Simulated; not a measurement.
Entries from a set of simulations; values are calculated unless marked as measured.

**Na3Sc, from a guessed structure to a relaxed one**

It takes space group Fm-3m (No. 225, cubic). Conventional cell: a = 8.027 Å, b = 8.027 Å, c = 8.027 Å, α = 90.00°, β = 90.00°, γ = 90.00°. Nearest to Sc lie 8 Na at 3.48 Å. Nearest to Na lie 8 Na at 3.48 Å. Nearest to Na lie 4 Sc at 3.48 Å and 4 Na at 3.48 Å. Farther neighbours are not listed.

```yaml
method: DFT, PBE, plane-wave PAW, files of the set soft_1, scalar-relativistic, no spin, cell and ions relaxed at zero pressure; PAW set soft_1 (and 1 further level or step)
program: unnamed code
settings_of_one_run: cutoff 420 eV, 6×6×6 k-mesh, smearing width 0.05 eV, PAW set soft 1
cost: 2 runs, 5.8 s in all on 4 threads of Intel Xeon Platinum 8488C (Sapphire Rapids), shared host (the runs of this entry)
notes: Bands cross the Fermi level, so it is a metal or semimetal at this level.
space_group_relaxed: Fm-3m
conventional_cell: a = 8.027, b = 8.027, c = 8.027 Å; α = 90.0°, β = 90.0°, γ = 90.0°
volume_per_atom: 32.32 Å³ (guess 29.30)
```

Na3Sc relaxes to Fm-3m with a = 8.027, b = 8.027 and c = 8.027 Å. The guessed volume was 9 % too small.

### A hypothetical structure for Na3Sc

Symmetry: P6_3/mmc, No. 194, hexagonal system. The conventional cell has a = 7.143 Å, b = 7.143 Å, c = 5.786 Å, α = 90.00°, β = 90.00°, γ = 120.00°. Nearest to Sc lie 12 Na at 3.53 to 3.57 Å. Nearest to Na lie 8 Na at 3.51 to 3.63 Å and 4 Sc at 3.53 to 3.57 Å. Farther neighbours are not listed.

```yaml
method: DFT, PBE, plane-wave PAW, files of the set soft_1, scalar-relativistic, no spin, cell and ions relaxed at zero pressure; PAW set soft_1 (and 1 further level or step)
program: unnamed code
settings_of_one_run: cutoff 420 eV, 5×5×5 k-mesh, Fermi-Dirac occupations, smearing width 0.05 eV, PAW set soft 1
cost: 2 runs, 18 s in all on 4 threads of Intel Xeon Platinum 8488C (Sapphire Rapids), shared host (the runs of this entry)
notes: Bands cross the Fermi level, so it is a metal or semimetal at this level.
space_group_relaxed: P6_3/mmc
conventional_cell: a = 7.143, b = 7.143, c = 5.786 Å; α = 90.0°, β = 90.0°, γ = 120.0°
volume_per_atom: 31.96 Å³ (guess 29.52)
```

Na3Sc relaxes to P6_3/mmc with a = 7.143, b = 7.143 and c = 5.786 Å. The guessed volume was 8 % too small.

[Logs are printed without paths, hosts, clocks, repeated set-up lines and the standing remarks that a program may print on its own settings, such as how far it seeks lower states.]

[Hosts, paths, dates, database ids (printed as entryN), source tags and the programs' standing remarks are cut or masked in the printed files.]
